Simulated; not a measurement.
## Mg: optical spectrum from first principles

Aim: the dielectric function of Mg, and the optical constants that follow from it.

Program: an electronic-structure code. Level of theory: DFT, PBE, plane-wave PAW, default files, scalar-relativistic, independent-particle optical response without local fields. Results are calculated unless marked as measured.

### 1. The starting structure

The structure is hexagonal, space group P6_3/mmc (No. 194). Conventional cell: a = 3.209 Å, b = 3.209 Å, c = 5.210 Å, α = 90.00°, β = 90.00°, γ = 120.00°. Mg has 12 Mg at 3.20 to 3.21 Å nearest.

### 2. Ground state and bands

First the ground state: is it a metal or has it a gap?

This step: DFT, PBE, plane-wave PAW, default files, scalar-relativistic, ground state.

Contents of input.yaml:

```yaml
crystal:
  lattice:
    - [3.2093, 0.0, 0.0]
    - [-1.60465, 2.7793353284, 0.0]
    - [0.0, 0.0, 5.2103]
  atoms:
    - { symbol: Mg, position: [0.6666666667, 0.3333333333, 0.75] }
    - { symbol: Mg, position: [0.3333333333, 0.6666666667, 0.25] }
kpoints:
  mp_grid: { grid: [8, 8, 5] }
  band_path:
    path:
      - [[0.0, 0.0, 0.0], [0.5, 0.0, 0.0], [0.33333333, 0.33333333, 0.0], [0.0, 0.0, 0.0], [0.0, 0.0, 0.5], [0.5, 0.0, 0.5], [0.33333333, 0.33333333, 0.5], [0.0, 0.0, 0.5]]
      - [[0.5, 0.0, 0.5], [0.5, 0.0, 0.0]]
      - [[0.33333333, 0.33333333, 0.0], [0.33333333, 0.33333333, 0.5]]
    npoints: 6
scf:
  occupations: { method: fermi_dirac, width: 0.05 }
  n_extra_bands: 6
hamiltonian:
  xc: pbe
  pseudopotentials: { kind: paw }
output:
  forces: true
  stress: true
  populations: true
  write_bands: true
  write_density: true
  write_potential: true
  elf: true
  volumetric_format: npy
```

The run is started by

```sh
dft run input.yaml --threads 4 --pin off --max-ram 8192MiB --backend cpu --events-out ev --progress --plain --runs-dir out
```

Numbers of over 12 decimals in the logs are rounded to 6 here.

What it wrote:

```text
scf.n_extra_bands = 6 over 10 filled bands (N_el = 20.0): the run solves 16 bands
Engine: dft, x86_64-unknown-linux-gnu
Pseudopotentials: kind: paw
Pseudopotential: Mg, paw, valence charge 10, recommended cutoff 420 eV (normal), Mg.paw
Functional definition: PBE
  parameter kappa = 0.804
  parameter beta = 0.066725
  exchange = pbe_x(kappa = kappa, mu = beta*pi^2/3)
  correlation = pbe_c(beta = beta)
Crystal: 2 atoms, lattice volume = 46.474 Å³
Basis set: ecut = 420 eV, 941 PW (Γ), exchange–correlation on 48×48×72 points (8 copies of the dense FFT grid, shifted against one another)
Bands: 16, of which v1, the nominal top of the filled ones, is band 10 counted from 1 (9 counted from 0)
Symmetry: 24 space group operations
Space group: P63/mmc (ITA 194), of the structure as read, at distance tolerance 3.6e-5 Å
k-points: 30 of 320
Non-local potential: Mg, projectors of the file, l = 0: 3, l = 1: 2, l = 2: 1
PAW form: soft (Blöchl's): semilocal exchange-correlation on the pseudo side does not see the compensation charge
PAW one-centre angular grid: Mg, 110 points (default); XC on 64 Gauss nodes
Initial density: superposition of atomic densities (neutral atoms: chi_scale 0, normalization atom), corrected by the library's trained network
Initial wavefunctions: pseudopotential atomic-orbital guess
Functional: x = pbe(κ = 0.804, μ = 0.219515), c = pbe(β = 0.066725)
SCF iter   1: F=—  HF=-3847.634089 eV  |F-HF|=—  |Δ(HF+E_count)|=         —  Δρ=1.26e-3  dr2=1.00e-3  ethr=1.77e-3  ⟨swp⟩=5.6  Hψ=2446  notcnv=0  defer=9
preconditioner: auto → none  [insulator: Δε(μ)=0.289 eV  Ē_g=8.329 eV  σ=0.050 eV  W_gap=0.58  n_scr=8 (ndim 8)  ℏωp=10.9 eV  f_vac=0.000  D(μ)=0.62/eV (n_scr^D=2)  ε∞_Penn≈2.7]
SCF iter   2: F=—  HF=-3847.633647 eV  |F-HF|=—  |Δ(HF+E_count)|=   4.41e-4  Δρ=5.80e-4  dr2=1.93e-4  ethr=5.02e-6  ⟨swp⟩=2.8  Hψ=943  notcnv=0  defer=14
SCF iter   3: F=—  HF=-3847.633640 eV  |F-HF|=—  |Δ(HF+E_count)|=   7.73e-6  Δρ=1.29e-4  dr2=3.69e-6  ethr=9.67e-7  ⟨swp⟩=1.3  Hψ=499  notcnv=0  defer=14
SCF iter   4: F=—  HF=-3847.633660 eV  |F-HF|=—  |Δ(HF+E_count)|=   2.05e-5  Δρ=3.33e-5  dr2=1.89e-7  ethr=1.85e-8  ⟨swp⟩=2.0  Hψ=731  notcnv=0  defer=14
iter 5 did not close the SCF: its close was put off for the readings that it lacked (scf_convergence_deferred on its scf_iter line)
SCF iter   5: F=-3847.633660 eV  HF=-3847.633660 eV  |F-HF|=3.00e-9  |Δ(HF+E_count)|=   1.49e-7  Δρ=3.40e-6  dr2=2.40e-9  ethr=9.46e-10  ⟨swp⟩=2.0  Hψ=750  notcnv=0  defer=14
SCF iter   6: F=-3847.633660 eV  HF=-3847.633660 eV  |F-HF|=9.50e-10  |Δ(HF+E_count)|=   1.03e-9  Δρ=1.69e-6  dr2=4.88e-10  ethr=1.20e-11  ⟨swp⟩=6.7  Hψ=2431  notcnv=0
SCF 1 converged in 6 iterations: F = -3847.633660 eV  dr2 = 4.88e-10
  greatest PAW one-centre occupation: 1.000 electrons in one spin orbital (limit 2), on the Mg atom at site 1 (counted from 0), in its partial waves of l = 0
NSCF: frozen V_eff on 57 k-points
SCF converged after 6 iterations
Free energy (F): -3847.633660 eV
Harris-Foulkes:  -3847.633660 eV  (|F-HF|=9.50e-10)
Internal energy: -3847.628704 eV  (E = F + TS)
E sigma→0 (E₀):  -3847.631182 eV
Entropy (-TS):   -0.004956 eV (-2.478 meV/atom)
Fermi energy:    5.556125 eV
--- Per-component energies (eV) ---
  E_band       = -717.065788
  E_kinetic    = 149.473305
  E_local      = -3250.472139  (includes V_loc(G=0)·N_el)
  E_nonlocal   = 191.408572
  E_hartree    = 1161.200837
  E_xc         = -56.726101
  E_vxc        = -73.173496  (∫ρ·V_xc dr)
  E_paw        = -585.121347  (= ΣΔE_a)
  E_vpaw       = -56.704867  (= ΣTr[D̂ρ^β])
  E_aug_tail   = -0.000008  (compensation charges beyond the density's cutoff)
  E_ewald      = -1457.391822
  E_smearing   = -0.004956  (= −TS)
  E_closure    = -0.000000  (closes the sum)
  Σ components = -3847.633660   (vs F -3847.633660, Δ=0.00e0)
--- Forces (eV/Å), atoms counted from 1 ---
  atom   1  Mg     0.00000000    -0.00000000     0.00000000
  atom   2  Mg     0.00000000     0.00000000     0.00000000
  max |Σ_I F_I| component: 1.39e-17 eV/Å
--- Stress (GPa, compression-positive) ---
       -0.510994       0.000000       0.000000
        0.000000      -0.510994       0.000000
        0.000000       0.000000      -0.193532
  P = ⅓ Tr σ = -0.4052 GPa (-4.052 kbar)
--- Band table (eV; the first three rows and the last of 30) ---
  k-point 0: bands = [... 6 lower, -37.1974, -37.1974, -1.3272, 3.8930, 4.3124, 16.4113, 16.4113, 16.5082, ... 2 higher]
  k-point 1: bands = [... 6 lower, -37.1978, -37.1978, -1.1042, 2.1717, 6.4185, 15.2857, 16.5854, 16.5854, ... 2 higher]
  k-point 2: bands = [... 6 lower, -37.1990, -37.1990, -0.4389, 0.6587, 9.0840, 12.0850, 17.0245, 17.0245, ... 2 higher]
  k-point 29: bands = [... 6 lower, -37.2073, -37.2064, 5.0561, 5.0617, 6.1876, 6.2941, 7.7238, 8.6272, ... 2 higher]
--- Löwdin populations: 2 sites ---
  site symbol       q [e]
     0     Mg      9.4680
     1     Mg      9.4680
  spilling = 0.053202 (of n_electrons = 20.000000)
```

The job ended after 0.54 s (4 threads of Intel Xeon Platinum 8488C (Sapphire Rapids), shared host; peak memory 0.42 GiB).

In the SCF lines HF is the Harris–Foulkes energy and dr2 the Hartree energy of the density residual, in eV; the loop may stop once dr2 is under the threshold and the program's other checks hold. Hψ counts applications of the Hamiltonian.

Numbers from this step:

| Property | Result |
| --- | --- |
| free energy | -3847.6337 eV |
| Fermi energy | 5.556 eV |
| electrons | 20 |
| symmetry operations | 24 |
| pressure | -0.4052 GPa |
| volume | 46.47 Å³ |
| gap on the path | 0 eV |

There are states at the Fermi level within the smearing, so the occupations stay smeared and the carriers get a Drude term. The cell is left with a pressure of -0.4 GPa, as it stands unrelaxed at this level.

Electronic bands along the path, in eV, zero at the Fermi level; # counts the bands kept:

```csv
point,#1,#2,#3,#4,#5,#6
Γ,-6.88,-1.66,-1.24,10.86,10.86,10.95
halfway,-5.67,-0.55,-0.09,3.77,7.83,7.96
M,-2.12,-2.12,2.64,3.01,3.24,3.65
halfway,-1.74,-1.73,2.52,3.00,3.39,3.59
K,-0.60,-0.59,-0.59,4.10,4.10,4.29
halfway,-5.26,-0.18,0.27,3.93,4.33,8.51
Γ,-6.88,-1.66,-1.24,10.86,10.86,10.95
halfway,-6.54,-3.80,1.50,8.93,11.12,11.12
A,-5.50,-5.50,4.99,4.99,11.60,11.60
halfway,-4.30,-4.30,4.76,4.76,6.25,6.25
L,-1.09,-1.09,-0.45,-0.45,7.98,7.98
halfway,-0.72,-0.72,-0.07,-0.07,4.25,4.25
H,0.20,0.20,0.68,0.68,1.51,1.51
halfway,-3.91,-3.91,4.91,4.91,5.33,5.33
A,-5.50,-5.50,4.99,4.99,11.60,11.60
jump to L,-1.09,-1.09,-0.45,-0.45,7.98,7.98
halfway,-1.80,-1.80,0.88,0.90,5.79,5.95
M,-2.12,-2.12,2.64,3.01,3.24,3.65
jump to K,-0.60,-0.59,-0.59,4.10,4.10,4.29
halfway,-0.30,-0.30,-0.28,2.28,2.62,2.62
H,0.20,0.20,0.68,0.68,1.51,1.51
```

The electronic bands as a text plot (rows in eV, shown from -6.9 to 5.5 only):

```
    5.2 |         *** **           ***      *      ** ***
    4.7 |      *     *                **           **      *
    4.2 |           **   **
    3.7 |   **  ** **    **       *               *         **
    3.2 |       ****  **                     *    *         * *
    2.6 |       ****  ***        *      *       **          *
    2.1 |      *        *                     *                *
    1.6 |     **                *              ***         *   **
    1.1 |               *                *                *     *
    0.6 |     *     * **                      **
    0.1 |   ***          **                  ***         *     **
   -0.4 |   ** *     *     *   *          ****           *   **
   -1.0 | **        *      ***            ***   **
   -1.5 |**                 ***                          *
   -2.0 |       ****                     *                ***
   -2.5 |             **       *                  *
   -3.0 |
   -3.5 |      *                        *
   -4.1 |               *       *     **           **
   -4.6 |     *                  *                   *
   -5.1 |                **       *  *                **
   -5.6 |   **                     **                   *
   -6.1 |  *               *     **
   -6.6 |**                 *****
         Γ      M    K        Γ   A       L    H       A|L M|K  H
```

ELF in the ac plane at fractional y = 0.333, with atoms of Mg within 0.2 Å of it. It is the smooth field of the valence electrons, not physical close to the nuclei.

Ten even steps from '0' (0.04) to '9' (0.70):
```
77777776432112356
67777753100000024
47777631001221001
36787510025554200
15787400255556410
14787300354335520
14787300454224520
15787300355445520
26787410146665300
46777620013442000
57777652000000003
67777765210000135
77777776654334567
76666677777777777
66555677888888887
54333467889998887
42111246889999876
20000135799999874
10000024799999863
10000014799999863
10000014799999863
10000125799999874
31001236899999875
53222357889999886
65444567888888887
76666677788888877
77666777766556677
```
Atoms in or near the plane, at fractional coordinates: Mg at (0.67, 0.75).

Valence density in the ac plane at fractional y = 0.333, with atoms of Mg within 0.2 Å of it. It is the smooth field of the valence electrons, not physical close to the nuclei.

Ten steps, logarithmic in the rise over the least value, from '_' (0 e/Å³) to '@' (28 e/Å³):
```
__________________________________
__________________________________
____________________........______
__________________::==++++--..____
________________::==##%%%%**==..__
________________--**%%@@@@%%++::__
________________--**@@@@@@%%++::__
________________::++%%@@%%##==..__
________________..--++****++::____
__________________..::----::______
__________________________________
__________________________________
__________________________________
__________________________________
__________________________________
__________________________________
__________________________________
__________________________________
__________________________________
__________________________________
__________________________________
__________________________________
__________________________________
__________________________________
__________________________________
__________________________________
__________________________________
```
Atoms in or near the plane, at fractional coordinates: Mg at (0.67, 0.75).

### 3. Spectrum

The spectrum is a sum over vertical transitions between filled and empty bands at the fixed density, so many empty bands are needed.

This step: DFT, PBE, plane-wave PAW, default files, scalar-relativistic, independent-particle optical response without local fields.

input.yaml, the sections that differ from step 2:

```yaml
kpoints:
  mp_grid: { grid: [11, 11, 6] }
scf:
  occupations: { method: fermi_dirac, width: 0.05 }
output:
  optics:
    e_range: [0, 20]
    de: 0.05
    sigma: 0.1
    drude_damping: 0.1
    nscf_kmesh: { grid: [12, 12, 7] }
    bands: { spectra_wanted_up_to: 20 }
# crystal, hamiltonian: as in step 2
```

What it wrote:

```text
[...]
Crystal: 2 atoms, lattice volume = 46.474 Å³
Basis set: ecut = 420 eV, 941 PW (Γ)
Bands: 14, of which v1, the nominal top of the filled ones, is band 10 counted from 1 (9 counted from 0)
Symmetry: 24 space group operations
[...]
k-points: 64 of 726
[...]
SCF iter   1: F=—  HF=-3847.624686 eV  |F-HF|=—  |Δ(HF+E_count)|=         —  Δρ=1.14e-3  dr2=7.77e-4  ethr=1.77e-3  ⟨swp⟩=5.6  Hψ=4623  notcnv=0
[...]
SCF iter   8: F=-3847.624229 eV  HF=-3847.624229 eV  |F-HF|=4.55e-13  |Δ(HF+E_count)|=  1.55e-11  Δρ=1.25e-8  dr2=3.51e-14  ethr=1.00e-12  ⟨swp⟩=2.0  Hψ=1793  notcnv=0
SCF 1 converged in 8 iterations: F = -3847.624229 eV  dr2 = 3.51e-14
[...]
NSCF: frozen V_eff on 76 k-points
output.optics: what the bands over the 36 summed would add to eps1, eps2 and the energy-loss function is held between a lower and an upper bound (7 Lanczos steps). eps1, eps2 and their loss function (loss_summed_bands) are given on every row as the summed bands alone make them. Along an axis, on a row where the two bounds hold the loss function to about 1 % of the greater of itself and 0.5 % of |1/eps|, its cell (loss_completed) is given, with the completed eps1 and eps2 that it is formed of (a cell that is left empty reads nan in the table and null in the record). The two bounds hold it so along every axis on all 400 rows up to 20.000 eV. [rest of the remark cut]
SCF converged after 8 iterations
Free energy (F): -3847.624229 eV
[...]
Internal energy: -3847.621888 eV  (E = F + TS)
E sigma→0 (E₀):  -3847.623058 eV
Entropy (-TS):   -0.002341 eV (-1.170 meV/atom)
Fermi energy:    5.535213 eV
[...]
--- Band table (eV; the first three rows and the last of 64) ---
  k-point 0: bands = [... 6 lower, -37.2026, -37.2026, -1.3272, 3.8939, 4.3113, 16.4104, 16.4104, 16.5083]
  k-point 1: bands = [... 6 lower, -37.2029, -37.2029, -1.1723, 2.4623, 6.0102, 15.7971, 16.5322, 16.5322]
  k-point 2: bands = [... 6 lower, -37.2037, -37.2037, -0.7093, 1.1180, 8.1556, 13.1452, 16.8671, 16.8671]
  k-point 63: bands = [... 6 lower, -37.2106, -37.2106, 5.4318, 5.4318, 6.0743, 6.0743, 7.6953, 7.6953]
```

Elapsed: 39 s, on 4 threads; peak memory 1.1 GiB.

This step gave:

- centre of weight of the strongest loss peak in the window: 10.37 eV
- Drude plasma energy, first axis: 7.574 eV
- bands summed: 36
- spectra valid up to: 29.50 eV
- program's estimate of the k-sum error in Im epsilon: 0.69 %
- electrons in the f-sum: 7.028

The Im ε has structure finer than the step of the table below, so its rows give means over 0.5 eV, whole bins alone (the curve runs from 0.3 to 20 eV). Peaks (eV: height): E ∥ x or y 0.70: 271; E ∥ z 0.70: 189.

The Im ε by photon energy; means over each step:

```csv
photon energy (eV),E ∥ x or y,E ∥ z
1.0,78.4,56.6
1.5,14.4,11.2
2.0,5.26,4.28
2.5,2.54,2.19
3.0,1.34,1.20
3.5,0.821,0.737
4.0,0.530,0.489
4.5,0.352,0.330
5.0,0.257,0.238
5.5,0.191,0.176
6.0,0.156,0.138
6.5,0.131,0.109
7.0,0.108,0.0883
7.5,0.0919,0.0734
8.0,0.0775,0.0609
8.5,0.0656,0.0513
9.0,0.0570,0.0462
9.5,0.0506,0.0448
10.0,0.0454,0.0427
10.5,0.0397,0.0363
11.0,0.0345,0.0330
11.5,0.0304,0.0307
12.0,0.0271,0.0280
12.5,0.0253,0.0256
13.0,0.0234,0.0237
13.5,0.0215,0.0208
```

(Continued in part 2 of 2.)

[Logs are printed without paths, hosts, clocks, repeated set-up lines and the standing remarks that a program may print on its own settings, such as how far it seeks lower states.]

[Hosts, paths, dates, database ids (printed as entryN), source tags and the programs' standing remarks are cut or masked in the printed files.]
